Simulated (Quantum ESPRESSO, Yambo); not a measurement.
# ZrSeS (1T monolayer (Janus)): G0W0 with Yambo, start to end, part 2 of 3

Aim: the G0W0 gap of ZrSeS (1T monolayer (Janus)) on PBE, step by step.

Quantum ESPRESSO 7.5 and Yambo 5.3.0; PBE and many-body steps on it, plane waves. Known limits of the many-body steps: not at the basis limit; no spin-orbit coupling.

So far. Step 2 (Ground state): The gap is indirect, with the least direct gap 0.49 eV higher. Step 3 (Bands along the symmetry lines): The gap is 0.756 eV, −0.019 eV from the run before at this level.

## (4) Empty states on the mesh, 6×6×1 mesh, 84 bands

Level of this step: DFT, PBE, plane waves, norm-conserving pseudopotentials (Quantum ESPRESSO).

The sums over transitions need many empty states on a uniform mesh; this step solves for them.

pw.in reads:

```
&control
  calculation = 'nscf'
  prefix = 'x'
  outdir = 'o'
  pseudo_dir = 'pseudo'
/
&system
  ibrav = 0
  nat = 3
  ntyp = 3
  ecutwfc = 104.0
  nbnd = 84
  force_symmorphic = .true.
/
&electrons
  conv_thr = 1e-9
  electron_maxstep = 80
  diago_full_acc = .true.
  diago_thr_init = 5e-6
/
ATOMIC_SPECIES
  Zr 91.224 Zr.upf
  S 32.06 S.upf
  Se 78.971 Se.upf
CELL_PARAMETERS angstrom
  3.7479602731 0.0000000002 0.0000000000
  -1.8739801368 3.2458288088 0.0000000000
  0.0000000000 0.0000000000 16.0000000000
ATOMIC_POSITIONS crystal
  Zr 0.0000000000 0.0000000000 0.5051880400
  S 0.3333333333 0.6666666667 0.5917507882
  Se 0.6666666667 0.3333333333 0.4030611718
K_POINTS automatic
  6 6 1 0 0 0
```

Launch:

```bash
OMP_NUM_THREADS=1 mpirun -n 4 pw.x -nk 4 -in pw.in > pw.out
```

Output:

```text
[banner, memory and clock lines left out]
Program PWSCF v.7.5 starts

     Atomic positions and unit cell read from directory:
     o/x.save/

     Message from routine setup:
     using ibrav=0 with symmetry is DISCOURAGED, use correct ibrav instead

     G-vector sticks info

     bravais-lattice index     =            0
     lattice parameter (alat)  =       7.0826  a.u.
     unit-cell volume          =    1313.5215 (a.u.)^3
     number of atoms/cell      =            3
     number of atomic types    =            3
     number of electrons       =        42.00
     number of Kohn-Sham states=           84
     kinetic-energy cutoff     =     104.0000  Ry
     charge density cutoff     =     416.0000  Ry
     Exchange-correlation= PBE
                           (   1   4   3   4   0   0   0)

     celldm(1)=   7.082618  celldm(2)=   0.000000  celldm(3)=   0.000000
     celldm(4)=   0.000000  celldm(5)=   0.000000  celldm(6)=   0.000000

     crystal axes: (cart. coord. in units of alat)
               a(1) = (   1.000000   0.000000   0.000000 )
               a(2) = (  -0.500000   0.866025   0.000000 )
               a(3) = (   0.000000   0.000000   4.268989 )

     reciprocal axes: (cart. coord. in units 2 pi/alat)
               b(1) = (  1.000000  0.577350 -0.000000 )
               b(2) = ( -0.000000  1.154701  0.000000 )
               b(3) = (  0.000000 -0.000000  0.234248 )
     Pseudo is Norm-conserving + core correction, Zval = 12.0
     Generated using ONCVPSP code by D. R. Hamann
     Using radial grid of 1622 points,  6 beta functions with:
     Pseudo is Norm-conserving + core correction, Zval =  6.0
     Generated using ONCVPSP code by D. R. Hamann
     Using radial grid of 1146 points,  6 beta functions with:
     Pseudo is Norm-conserving + core correction, Zval = 24.0
     Generated using ONCVPSP code by D. R. Hamann
     Using radial grid of 1214 points,  6 beta functions with:
     Zr               12.00    91.22400     Zr( 1.00)
     S                 6.00    32.06000     S ( 1.00)
     Se               24.00    78.97100     Se( 1.00)

      6 Sym. Ops. (no inversion) found

   Cartesian axes

     site n.     atom                  positions (alat units)
         1        Zr     tau(   1) = (   0.0000000   0.0000000   2.1566420  )
         2        S      tau(   2) = (  -0.0000000   0.5773503   2.5261774  )
         3        Se     tau(   3) = (   0.5000000   0.2886751   1.7206636  )

     number of k points=     7
                       cart. coord. in units 2pi/alat
        k(    1) = (   0.0000000   0.0000000   0.0000000), wk =   0.0555556
        k(    2) = (  -0.0000000   0.1924501   0.0000000), wk =   0.3333333
        k(    3) = (  -0.0000000   0.3849002   0.0000000), wk =   0.3333333
        k(    4) = (   0.0000000  -0.5773503   0.0000000), wk =   0.1666667
        k(    5) = (   0.1666667   0.2886751   0.0000000), wk =   0.3333333
        k(    6) = (   0.1666667   0.4811252   0.0000000), wk =   0.6666667
        k(    7) = (   0.3333333   0.5773503   0.0000000), wk =   0.1111111

     Dense  grid:   188069 G-vectors     FFT dimensions: (  45,  45, 200)

     The potential is recalculated from file :
     o/x.save/charge-density

     Starting wfcs are   27 randomized atomic wfcs +   57 random wfcs

     Band Structure Calculation

     End of band structure calculation

          k = 0.0000 0.0000 0.0000 ( 23595 PWs)   bands (ev):

  -207.4216-146.9073-146.9073-146.8952 -49.8570 -47.0893 -47.0893 -47.0784
   -47.0784 -47.0714 -27.8984 -27.7792 -27.7792 -13.3033 -12.3035  -4.5071
    -3.3690  -3.3690  -1.6201  -0.5337  -0.5337   0.7311   0.7311   1.5436
     4.1495   4.2020   4.2020   4.9463   5.0601   5.2993   7.0812   7.7389
[...]
23.8147  24.7258  24.7258  25.5841

          k =-0.0000 0.1925 0.0000 ( 23574 PWs)   bands (ev):

  -207.4216-146.9073-146.9073-146.8952 -49.8537 -47.0891 -47.0891 -47.0784
[...]
24.9157  25.1459  25.3990  25.8641

          k =-0.0000 0.3849 0.0000 ( 23546 PWs)   bands (ev):

  -207.4216-146.9073-146.9073-146.8952 -49.8471 -47.0888 -47.0888 -47.0784
[...]
20.6759  21.2913  21.5277  22.0586  22.1594  22.7062  22.8164  23.8159
    24.0766  24.0966  24.8122  24.8902  25.1297  25.1703  25.3979  25.6770
    26.0135  26.3129  26.5419  26.8885

          k = 0.0000-0.5774 0.0000 ( 23484 PWs)   bands (ev):

     [... further k-points ...]

     highest occupied, lowest unoccupied level (ev):    -0.5337    0.2226

     XML data file, pseudopotentials, collected wavefunctions
```

Wall time 38 s (4 MPI ranks of Arm Neoverse V1, shared host); peak memory 1.1 GiB.

Numbers from this step:

* gap: 0.7563 eV
* k of the valence top: 0, 0, 0
* k of the conduction bottom: 0, -0.5, 0
* least direct gap: 1.265 eV
* k points computed: 7
* lowest point of the top converged band, above the valence top: 26.12 eV

On this mesh the gap is 0.756 eV.

## (5) Conversion and set-up

This step: Yambo 5.3.0; conversion and set-up on PBE, plane waves, norm-conserving pseudopotentials.

The states are converted to the many-body program's format and the q mesh is built.

Launch:

```bash
(cd o/x.save; p2y > p2y.log; mv SAVE ../..); yambo > setup.log
```

Output:

```text
 Yambo, version 5.3.0

 [02] CORE Variables Setup
 =========================

  [02.01] Unit cells
  ==================

  Cell kind             :  HCP
  Atoms in the cell     :  Zr  S  Se
  number of Zr atoms    :  1
  number of S  atoms    :  1
  number of Se atoms    :  1

  List of atomic masses
  Mass of Zr    :  91.22400
  Mass of S     :  32.06000
  Mass of Se    :  78.97100

  List of atomic coordinates    : [cc]
  Zr1       :   0.00000   0.00000  15.27467  order 1
  S1       : -0.66909E-09   4.0892       17.892      order 2
  Se1       :   3.54131   2.04458  12.18680  order 3

  Alat factors          :   7.08262   6.13373  30.23562 [a.u.]
  Direct lattice volume :   1313.52    [a.u.]
  Direct lattice vectors:  A[ 1 ]  A[ 2 ]  A[ 3 ]
   A[ 1 ]:   1.0000      0.61618E-10   0.0000      [iru]
    7.0826      0.37795E-09   0.0000      [cc]
   A[ 2 ]: -0.500000  1.000000  0.000000  [iru]
  -3.541309  6.133727  0.000000  [cc]
   A[ 3 ]:  0.000000  0.000000  1.000000  [iru]
    0.00000   0.00000  30.23562  [cc]

  Recip. lattice volume :  0.188844 [a.u.]
  Recip. lattice vectors:  B[ 1 ]  B[ 2 ]  B[ 3 ]
   B[ 1 ]:  1.000000  0.500000  0.000000  [iku]
   0.887127  0.512183 -0.000000  [cc]
   B[ 2 ]: -0.61618E-10   1.0000       0.0000      [iku]
  -0.54663E-10   1.0244       0.0000      [cc]
   B[ 3 ]:  0.000000  0.000000  1.000000  [iku]
   0.000000 -0.000000  0.207807  [cc]

  [02.02] Symmetries
  ==================

  Inversion symmetry    : yes
  Spatial inversion     : no
  Inversion index       :   7
  K-space Time-reversal : yes
  Magnetic symmetries   : no
  Time-reversal derived K-space symmetries:   7  12
  Group table correct   : yes
  Symmetries units      :  [cc]

   [S  1]:   1.0000      0.52042E-26   0.0000     -0.47146E-16   1.0000       0.0000       0.0000       0.0000       1.0000
   [S  2]: -0.500000  0.866025  0.000000 -0.866025 -0.500000  0.000000  0.000000  0.000000  1.000000
   [S  3]: -0.500000 -0.866025  0.000000  0.866025 -0.500000  0.000000  0.000000  0.000000  1.000000
   [S  4]:  -1.0000     -0.10672E-09   0.0000     -0.15404E-09   1.0000       0.0000       0.0000       0.0000       1.0000
   [S  5]:  0.500000  0.866025  0.000000  0.866025 -0.500000  0.000000  0.000000  0.000000  1.000000
   [S  6]:  0.500000 -0.866025  0.000000 -0.866025 -0.500000  0.000000  0.000000  0.000000  1.000000
   [S* 7]:  -1.0000     -0.52042E-26  -0.0000      0.47146E-16  -1.0000      -0.0000      -0.0000      -0.0000      -1.0000
   [S* 8]:  0.500000 -0.866025 -0.000000  0.866025  0.500000 -0.000000 -0.000000 -0.000000 -1.000000
   [S* 9]:  0.500000  0.866025 -0.000000 -0.866025  0.500000 -0.000000 -0.000000 -0.000000 -1.000000
   [S*10]:   1.0000      0.10672E-09  -0.0000      0.15404E-09  -1.0000      -0.0000      -0.0000      -0.0000      -1.0000
   [S*11]: -0.500000 -0.866025 -0.000000 -0.866025  0.500000 -0.000000 -0.000000 -0.000000 -1.000000
[...]
K/Q-points units:
  rlu = crystal or reduced units; cc = cartesian coordinates; iku = interal k-units

  K [1]          [rlu]:  0.000000  0.000000  0.000000
         WF components:  23595
  K [2]          [rlu]: -0.49788E-26  0.16667       0.0000
         WF components:  23574
  K [3]          [rlu]: -0.15619E-27  0.33333       0.0000
         WF components:  23546
  K [4]          [rlu]: -0.14576E-25 -0.50000       0.0000
         WF components:  23484
  K [5]          [rlu]:  0.166667  0.166667  0.000000
         WF components:  23567
  K [6]          [rlu]:  0.166667  0.333333  0.000000
         WF components:  23477
  K [7]          [rlu]:  0.333333  0.333333  0.000000
         WF components:  23430

  [02.05] Energies & Occupations
  ==============================

  [X] === General ===
  [X] Electronic Temperature                        :  0.000000  0.000000 [eV K]
  [X] Bosonic    Temperature                        :  0.000000  0.000000 [eV K]
  [X] Finite Temperature mode                       : no
  [X] El. density                                   :  0.21578E+24 [cm-3]
  [X] Fermi Level                                   : -0.533677 [eV]

  [X] === Gaps and Widths ===
  [X] Conduction Band Min                           :  0.756325 [eV]
  [X] Valence Band Max                              :  0.000000 [eV]
  [X] Filled Bands                                  :  21
  [X] Empty Bands                                   :   22   84
  [X] Direct Gap                                    :  1.264747 [eV]
  [X] Direct Gap localized at k                     :  1
  [X] Indirect Gap                                  :  0.756325 [eV]
  [X] Indirect Gap between kpts                     :   1   4
  [X] Last valence band width                       :  1.873575 [eV]
  [X] 1st conduction band width                     :  1.207903 [eV]

  E @ K [1]:  [eV]
  -206.8879 -146.3736 -146.3736 -146.3615  -49.3233  -46.5556  -46.5556  -46.5447
[...]
occ @ K [1]
[...]
E @ K [2]:  [eV]
[...]
occ @ K [2]
[...]
E @ K [3]:  [eV]
[...]
occ @ K [3]
[...]
E @ K [4]:  [eV]
[...]
occ @ K [4]
[...]
E @ K [5]:  [eV]
[...]
occ @ K [5]
[...]
E @ K [6]:  [eV]
[...]
occ @ K [6]
[...]
E @ K [7]:  [eV]
[...]
occ @ K [7]
[...]
0.000000  0.000000  0.000000  0.000000  0.000000  0.000000  0.000000  0.000000
   0.000000  0.000000  0.000000  0.000000  0.000000  0.000000  0.000000  0.000000

 [03] Transferred momenta grid and indexing
 ==========================================

 IBZ Q-points                                      :   7
 BZ  Q-points                                      :   36

 K/Q-points units:
 rlu = crystal or reduced units; cc = cartesian coordinates; iku = interal k-units

 Q [1]          [rlu]:  0.000000  0.000000  0.000000
 Q [2]          [rlu]: -0.90732E-17  0.16667       0.0000
 Q [3]          [rlu]: -0.18146E-16  0.33333       0.0000
 Q [4]          [rlu]:  0.27220E-16 -0.50000       0.0000
 Q [5]          [rlu]:  0.166667  0.166667  0.000000
 Q [6]          [rlu]:  0.166667  0.333333  0.000000
 Q [7]          [rlu]:  0.333333  0.333333  0.000000

  [03.01] X indexes
  =================

   [03.01.01] Sigma indexes
   ========================

 [06] Game Over & Game summary
```

(Part 2 of 3 ends here.)

[Paths, hosts, dates, memory and timing lines, banners, echoed tables and standing remarks are left out of the program output.]

[Logs are printed without paths, hosts, clocks, repeated set-up lines and the standing remarks that a program may print on its own settings, such as how far it seeks lower states.]

[Runs of the session that timed out or met a known fault of the program may be left out.]

[Hosts, paths, dates, database ids (printed as entryN), source tags and the programs' standing remarks are cut or masked in the printed files.]
